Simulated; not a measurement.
**NiO2 monolayer: parallel and opposed starts**

Aim: find out whether NiO2 monolayer keeps magnetic moments.

Calculated with an electronic-structure code; LDA with U = 6.3 eV on Ni d, ortho-atomic projectors; plane waves, U on orthogonalised atomic orbitals unless named otherwise, collinear spin, no spin–orbit coupling.

### Step 1. Set-up

The cell holds 3 atoms: 1 Ni and 2 O. Cell: a = 2.815 Å, b = 2.814 Å, c = 17.091 Å, α = 90.0°, β = 90.0°, γ = 120.0°. It derives from NiO2. one layer cut from the bulk crystal, unrelaxed, 15 A of vacuum. Vacuum lies along c.

### Step 2. A first run with parallel moments

One run in the crystal's own cell, under LDA with U = 6.3 eV on Ni d, ortho-atomic projectors, shows which elements keep a moment. Transition or f elements with 0.3 μB or more enter the spin model; moments induced on other atoms do not.

input.yaml reads:

```yaml
crystal:
  lattice:
    - [2.814635362, -2.09e-07, 0.0]
    - [-1.406782362, 2.437236791, 0.0]
    - [0.0, 0.0, 17.090691]
  atoms:
    - { symbol: Ni, position: [0.0, 0.0, 0.5], spin: 2.0 }
    - { symbol: O, position: [0.676312, 0.338156, 0.561165] }
    - { symbol: O, position: [0.323688, 0.661844, 0.438835] }
magnetization:
  spin_polarized: true
kpoints:
  mp_grid: { grid: [10, 10, 1] }
hamiltonian:
  xc: lda
  hubbard:
    sites: [{ species: Ni, l: d, u_eff: 6.3 }]
    projectors: ortho-atomic
scf:
  occupations: { method: fermi_dirac, width: 0.05 }
output:
  eigenvalues: true
```

Launch:

```console
$ dft run input.yaml --threads 4 --pin off --max-ram 8192MiB --backend cpu --events-out ev --progress --plain --runs-dir out
```

Numbers of over 12 decimals in the logs are rounded to 6 here.

The program printed:

```text
Engine: dft, x86_64-unknown-linux-gnu
Pseudopotentials: kind: paw
Pseudopotential: Ni, paw, valence charge 18, recommended cutoff 420 eV (normal), Ni.paw
Pseudopotential: O, paw, valence charge 6, recommended cutoff 420 eV (normal), O.paw
Functional definition: SPW92
  exchange = slater_x
  correlation = pw_c
Crystal: 3 atoms, lattice volume = 117.241 Å³
Basis set: ecut = 420 eV, 2313 PW (Γ)
Bands: 20, of which v1, the nominal top of the filled ones, is band 15 counted from 1 (14 counted from 0)
Symmetry: 4 space group operations
Space group: C2/m (ITA 12), of the structure as read, at distance tolerance 4.9e-5 Å
Magnetic group: BNS 12.58 (UNI 65), of the structure as read, at distance tolerance 4.9e-5 Å
k-points: 31 of 100
Non-local potential: Ni, projectors of the file, l = 0: 3, l = 1: 2, l = 2: 3, l = 3: 1
Non-local potential: O, projectors of the file, l = 0: 2, l = 1: 2, l = 2: 1
PAW form: soft (Blöchl's): semilocal exchange-correlation on the pseudo side does not see the compensation charge
PAW frozen core: Ni, regenerated for the run's functional, and the local potential with it (the file was generated under x = pbe(κ = 0.804, μ = 0.219515), c = pbe(β = 0.066725))
PAW frozen core: O, regenerated for the run's functional, and the local potential with it (the file was generated under x = pbe(κ = 0.804, μ = 0.219515), c = pbe(β = 0.066725))
PAW one-centre angular grid: Ni, 590 points (default); XC on 64 Gauss nodes
PAW one-centre angular grid: O, 110 points (default); XC on 64 Gauss nodes
Initial density: superposition of atomic densities (neutral atoms: chi_scale 0, normalization atom)
Starting moments: Σ|m| = 2 μB on 1 of 3 sites
Initial wavefunctions: pseudopotential atomic-orbital guess
Functional: x = slater, c = lda
SCF iter   1: F=—  HF=-6875.804756 eV  |F-HF|=—  |Δ(HF+E_count)|=         —  Δρ=5.73e-2 (↑3.98e-2 ↓5.73e-2)  dr2=8.40e0  dr2_m=4.48e-1  M=2.398 μB ∫|m|=2.402 μB  β_m=1.00  ethr=3.10e-3  ⟨swp⟩=7.5  Hψ=6908  notcnv=0
preconditioner: auto → none  [metal: Δε(μ)=0.012 eV  Ē_g=13.451 eV  σ=0.050 eV  W_gap=0.06  n_scr=10 (ndim 8)  ℏωp=16.1 eV  f_vac=0.715  D(μ)=5.47/eV (n_scr^D=56)  sad-step TF]
SCF iter   2: F=—  HF=-6876.120506 eV  |F-HF|=—  |Δ(HF+E_count)|=   3.16e-1  Δρ=1.16e-1 (↑4.35e-2 ↓1.16e-1)  dr2=8.51e0  dr2_m=5.40e0  M=0.132 μB ∫|m|=1.132 μB  β_m=0.30  ethr=3.10e-3  ⟨swp⟩=2.7  Hψ=3065  notcnv=0  defer=31
SCF iter   3: F=—  HF=-6876.112820 eV  |F-HF|=—  |Δ(HF+E_count)|=   7.69e-3  Δρ=5.89e-2 (↑4.58e-2 ↓5.89e-2)  dr2=4.52e-1  dr2_m=2.66e0  M=0.038 μB ∫|m|=1.275 μB  β_m=0.30  ethr=3.10e-3  ⟨swp⟩=2.8  Hψ=2910  notcnv=0  defer=31
[...]
SCF 1 converged in 26 iterations: F = -6877.330172 eV  dr2 = 9.55e-11
[...]
Symmetry: 1 space group operations
k-points: 52 of 100 (time reversal used)
[...]
an SCF from ferromagnetic starting moments (2.00, 0.00, 0.00 Bohr magnetons, atom by atom) was given up at its iteration 24, 0.00 meV above the state that the run had reached, since its moments had collapsed: that state stands; the SCF set out from the atoms and, under a Hubbard term, can stand on another filling of the shells than the run's state, so that by this SCF it is not known whether that order lies lower
WARN: the starting moments were not kept: the SCF closed with an absolute magnetisation of 1.1e-5 μB, where they sum to 2 μB in size (1 site). That is at most 0.1 of that sum. Measured as dr2_m measures the in/out step, that magnetisation stands 1.1e-10 eV from none, at or under the dr2_threshold of 1.0e-7 eV: it is no larger than a step whose dr2_m would equal this threshold. The system may hold no moment; this SCF  [...]
SCF converged after 26 iterations
an eigenvalue changed by more than its tolerance at an iteration that met the thresholds in force, so the SCF went on 1 time: the last check found none over its tolerance
Magnetization: -0.0000 μB (15.0000 up, 15.0000 down)
Absolute magnetization: 0.0000 μB (∫|ρ↑−ρ↓|, with the PAW one-centre terms)
Spin contamination: 0.0000 ħ² per cell (⟨S²⟩ above its minimum at these occupations)
Per-site moments (μB) at R_I (Å): [(-5.0955448610960685e-6, 0.792940), (2.3611030522015254e-6, 0.792940), (2.361103052204551e-6, 0.792940)]
Free energy (F): -6877.330172 eV
Harris-Foulkes:  -6877.330172 eV  (|F-HF|=1.36e-10)
Internal energy: -6877.330172 eV  (E = F + TS)
E sigma→0 (E₀):  -6877.330172 eV
Entropy (-TS):   -0.000000 eV (-0.000 meV/atom)
Fermi energy:    -4.352017 eV
--- Per-component energies (eV) ---
  E_band       = -852.008809
  E_kinetic    = 617.480436
  E_local      = -28548.508778  (includes V_loc(G=0)·N_el)
  E_nonlocal   = 732.087100
  E_hartree    = 13620.479248
  E_xc         = -225.877271
  E_vxc        = -291.072867  (∫ρ·V_xc dr)
  E_hubbard    = 3.128835  (on-site DFT+U / exact-exchange correction)
  E_vhub       = -20.083232  (the Hubbard potential's part of the band-sum identity)
  E_paw        = -1847.811847  (= ΣΔE_a)
  E_vpaw       = -582.875323  (= ΣTr[D̂ρ^β])
  E_aug_tail   = 0.004964  (compensation charges beyond the density's cutoff)
  E_ewald      = 8771.059178
  E_core_change = 0.627963  (= ΣΔE_core)
  E_smearing   = -0.000000  (= −TS)
  E_closure    = 0.000000  (closes the sum)
  Σ components = -6877.330172   (vs F -6877.330172, Δ=0.00e0)
--- Band table (eV; the first three rows and the last of 62) ---
  k-point 0 ↑: bands = [... 11 lower, -6.0787, -5.7669, -5.2754, -5.1948, -2.6375, -2.4880, 2.7604, 3.7872, ... 1 higher]
  k-point 1 ↑: bands = [... 11 lower, -6.3223, -5.5949, -5.3751, -5.2161, -2.8564, -2.6330, 3.1528, 4.0348, ... 1 higher]
  k-point 2 ↑: bands = [... 11 lower, -6.8220, -5.6208, -5.3451, -5.3378, -3.4033, -2.7359, 4.1263, 4.7377, ... 1 higher]
  k-point 30 ↓: bands = [... 11 lower, -7.3815, -6.7169, -6.5727, -6.1801, -3.0553, -2.5893, 7.0678, 7.8156, ... 1 higher]
Occupation matrices written to <dir>
```

It took 18 s on 4 threads of Intel Xeon Platinum 8375C at 2.90GHz (Ice Lake), shared host; peak memory 0.67 GiB.

In the SCF lines HF is the Harris–Foulkes energy and dr2 the Hartree energy of the density residual, in eV; the loop may stop once dr2 is under the threshold and the program's other checks hold. Hψ counts applications of the Hamiltonian.

No atom keeps a moment above 0.05 μB.

The run ends non-magnetic; no element reaches 0.3 μB.

### Step 3. Parallel start

The parallel start is run again with a narrower occupation width, which is kinder to small moments.

Changes to input.yaml since step 2:

```diff
@@ -19,3 +19,3 @@
 scf:
-  occupations: { method: fermi_dirac, width: 0.05 }
+  occupations: { method: fermi_dirac, width: 0.04 }
 output:
```

The program printed:

```text
[...]
Crystal: 3 atoms, lattice volume = 117.241 Å³
Basis set: ecut = 420 eV, 2313 PW (Γ)
Bands: 20, of which v1, the nominal top of the filled ones, is band 15 counted from 1 (14 counted from 0)
[... 1 set-up line left out ...]
[...]
k-points: 31 of 100
[...]
Starting moments: Σ|m| = 2 μB on 1 of 3 sites
[...]
SCF iter   1: F=—  HF=-6875.796596 eV  |F-HF|=—  |Δ(HF+E_count)|=         —  Δρ=5.71e-2 (↑3.99e-2 ↓5.71e-2)  dr2=8.37e0  dr2_m=4.47e-1  M=2.396 μB ∫|m|=2.400 μB  β_m=1.00  ethr=3.10e-3  ⟨swp⟩=7.6  Hψ=6969  notcnv=0
[...]
SCF iter  25: F=-6877.330172 eV  HF=-6877.330172 eV  |F-HF|=1.52e-10  |Δ(HF+E_count)|=  5.41e-10  Δρ=2.70e-7 (↑2.48e-7 ↓2.70e-7)  dr2=1.46e-10  dr2_m=2.14e-11  M=0.000 μB ∫|m|=0.000 μB  ethr=4.92e-12  ⟨swp⟩=1.1  Hψ=3697  notcnv=0
SCF 1 converged in 25 iterations: F = -6877.330172 eV  dr2 = 1.46e-10
[...]
[... 1 set-up line left out ...]
k-points: 52 of 100 (time reversal used)
[...]
SCF converged after 25 iterations
Magnetization: 0.0000 μB (15.0000 up, 15.0000 down)
Absolute magnetization: 0.0000 μB (∫|ρ↑−ρ↓|, with the PAW one-centre terms)
[...]
Per-site moments (μB) at R_I (Å): [(1.9048083979693778e-6, 0.792940), (-9.614792842805268e-7, 0.792940), (-9.614792843230718e-7, 0.792940)]
Free energy (F): -6877.330172 eV
[...]
Internal energy: -6877.330172 eV  (E = F + TS)
E sigma→0 (E₀):  -6877.330172 eV
Fermi energy:    -4.353462 eV
[...]
--- Band table (eV; the first three rows and the last of 62) ---
  k-point 0 ↑: bands = [... 11 lower, -6.0787, -5.7669, -5.2754, -5.1948, -2.6376, -2.4880, 2.7604, 3.7872, ... 1 higher]
  k-point 1 ↑: bands = [... 11 lower, -6.3224, -5.5949, -5.3751, -5.2161, -2.8564, -2.6330, 3.1528, 4.0348, ... 1 higher]
  k-point 2 ↑: bands = [... 11 lower, -6.8220, -5.6208, -5.3451, -5.3378, -3.4033, -2.7359, 4.1263, 4.7377, ... 1 higher]
  k-point 30 ↓: bands = [... 11 lower, -7.3815, -6.7169, -6.5727, -6.1801, -3.0553, -2.5893, 7.0678, 7.8156, ... 1 higher]
Occupation matrices written to <dir>
```

Run time: 12 s. Hardware: 4 threads; peak memory 0.67 GiB.

No atom keeps a moment above 0.05 μB.

The run ends non-magnetic.

### Step 4. Compensated q=(0,1/2,0) +− start

Some crystals lose a parallel moment but keep an opposed one, so this pattern is tried.

input.yaml, the sections that differ from step 3:

```yaml
crystal:
  lattice:
    - [2.814635362, -2.09e-07, 0.0]
    - [-2.813564724, 4.874473582, 0.0]
    - [0.0, 0.0, 17.090691]
  atoms:
    - { symbol: Ni, position: [0.0, 0.0, 0.5], spin: 2.0 }
    - { symbol: Ni, position: [0.0, 0.5, 0.5], spin: -2.0 }
    - { symbol: O, position: [0.676312, 0.169078, 0.561165] }
    - { symbol: O, position: [0.676312, 0.669078, 0.561165] }
    - { symbol: O, position: [0.323688, 0.330922, 0.438835] }
    - { symbol: O, position: [0.323688, 0.830922, 0.438835] }
kpoints:
  mp_grid: { grid: [10, 5, 1] }
output:
  eigenvalues: true
  write_density: true
  write_potential: true
  elf: true
  volumetric_format: npy
# magnetization, hamiltonian, scf: as in step 3
```

The program printed:

```text
[...]
Crystal: 6 atoms, lattice volume = 234.482 Å³
Basis set: ecut = 420 eV, 4597 PW (Γ)
Bands: 39, of which v1, the nominal top of the filled ones, is band 30 counted from 1 (29 counted from 0)
Symmetry: 2 space group operations
[...]
k-points: 26 of 50
[...]
Starting moments: Σ|m| = 4 μB on 2 of 6 sites
[...]
k-point 1 ↑: bands = [... 26 lower, -5.9826, -5.5949, -5.3751, -5.2161, -3.1301, -2.8564, -2.7201, -2.6330, ... 5 higher]
  k-point 2 ↑: bands = [... 26 lower, -5.6208, -5.5720, -5.3450, -5.3378, -3.4319, -3.4033, -2.7568, -2.7359, ... 5 higher]
  k-point 25 ↓: bands = [... 26 lower, -6.4090, -6.3824, -5.7328, -5.7104, -3.2188, -3.1934, -3.0418, -3.0038, ... 5 higher]
Occupation matrices written to <dir>
[key lines of the parts left out:]
SCF converged after 24 iterations
Magnetization: 0.0000 μB (30.0000 up, 30.0000 down)
Free energy (F): -13754.660344 eV
Fermi energy:    -4.353450 eV
```

Elapsed: 29 s, on 4 threads; peak memory 1 GiB; 1.9 min of CPU time.

No atom keeps a moment above 0.05 μB.

The run ends non-magnetic.

### Step 5. Compensated q=(1/2,0,0) +− start

Some crystals lose a parallel moment but keep an opposed one, so this pattern is tried.

This run holds the same structure in another cell (a 2.815 → 5.629 Å, b 5.628 → 2.814 Å).

input.yaml, the sections that differ from step 4:

```yaml
crystal:
  lattice:
    - [5.629270724, -4.18e-07, 0.0]
    - [-1.406782362, 2.437236791, 0.0]
    - [0.0, 0.0, 17.090691]
  atoms:
    - { symbol: Ni, position: [0.0, 0.0, 0.5], spin: 2.0 }
    - { symbol: Ni, position: [0.5, 0.0, 0.5], spin: -2.0 }
    - { symbol: O, position: [0.338156, 0.338156, 0.561165] }
    - { symbol: O, position: [0.838156, 0.338156, 0.561165] }
    - { symbol: O, position: [0.161844, 0.661844, 0.438835] }
    - { symbol: O, position: [0.661844, 0.661844, 0.438835] }
kpoints:
  mp_grid: { grid: [5, 10, 1] }
output:
  eigenvalues: true
# magnetization, hamiltonian, scf: as in step 4
```

The program printed:

```text
[...]
Crystal: 6 atoms, lattice volume = 234.482 Å³
Basis set: ecut = 420 eV, 4597 PW (Γ)
Bands: 39, of which v1, the nominal top of the filled ones, is band 30 counted from 1 (29 counted from 0)
[... 1 set-up line left out ...]
[...]
k-points: 18 of 50
[...]
Starting moments: Σ|m| = 4 μB on 2 of 6 sites
[...]
k-point 1 ↑: bands = [... 26 lower, -5.9990, -5.5949, -5.3751, -5.2161, -3.0931, -2.8564, -2.7631, -2.6330, ... 5 higher]
  k-point 2 ↑: bands = [... 26 lower, -5.7104, -5.6208, -5.3450, -5.3378, -3.4033, -3.2188, -3.0038, -2.7359, ... 5 higher]
  k-point 17 ↓: bands = [... 26 lower, -6.3938, -6.1996, -6.0154, -5.3565, -3.2865, -3.2645, -3.0866, -3.0192, ... 5 higher]
Occupation matrices written to <dir>
[key lines of the parts left out:]
SCF converged after 22 iterations
Magnetization: 0.0000 μB (30.0000 up, 30.0000 down)
Free energy (F): -13754.660344 eV
Fermi energy:    -4.353453 eV
```

It took 19 s on 4 threads; peak memory 0.89 GiB.

No atom keeps a moment above 0.05 μB.

The run ends non-magnetic.

### Step 6. Outcome

```
start “parallel +”                 : non-magnetic
start “compensated q=(0,1/2,0) +−” : non-magnetic
start “compensated q=(1/2,0,0) +−” : non-magnetic
```

In words: NiO2 monolayer keeps no moment at this level from any start that finished.

[Logs and program files are shortened in this print: banners, set-up blocks, solver, clock and traceback lines can be left out without a mark of their own.]

[Logs are printed without paths, hosts, clocks, repeated set-up lines and the standing remarks that a program may print on its own settings, such as how far it seeks lower states.]

[Hosts, paths, dates, database ids (printed as entryN), source tags and the programs' standing remarks are cut or masked in the printed files.]

[Where a cell is said to come from a database of computed structures, the database is the Materials Project.]
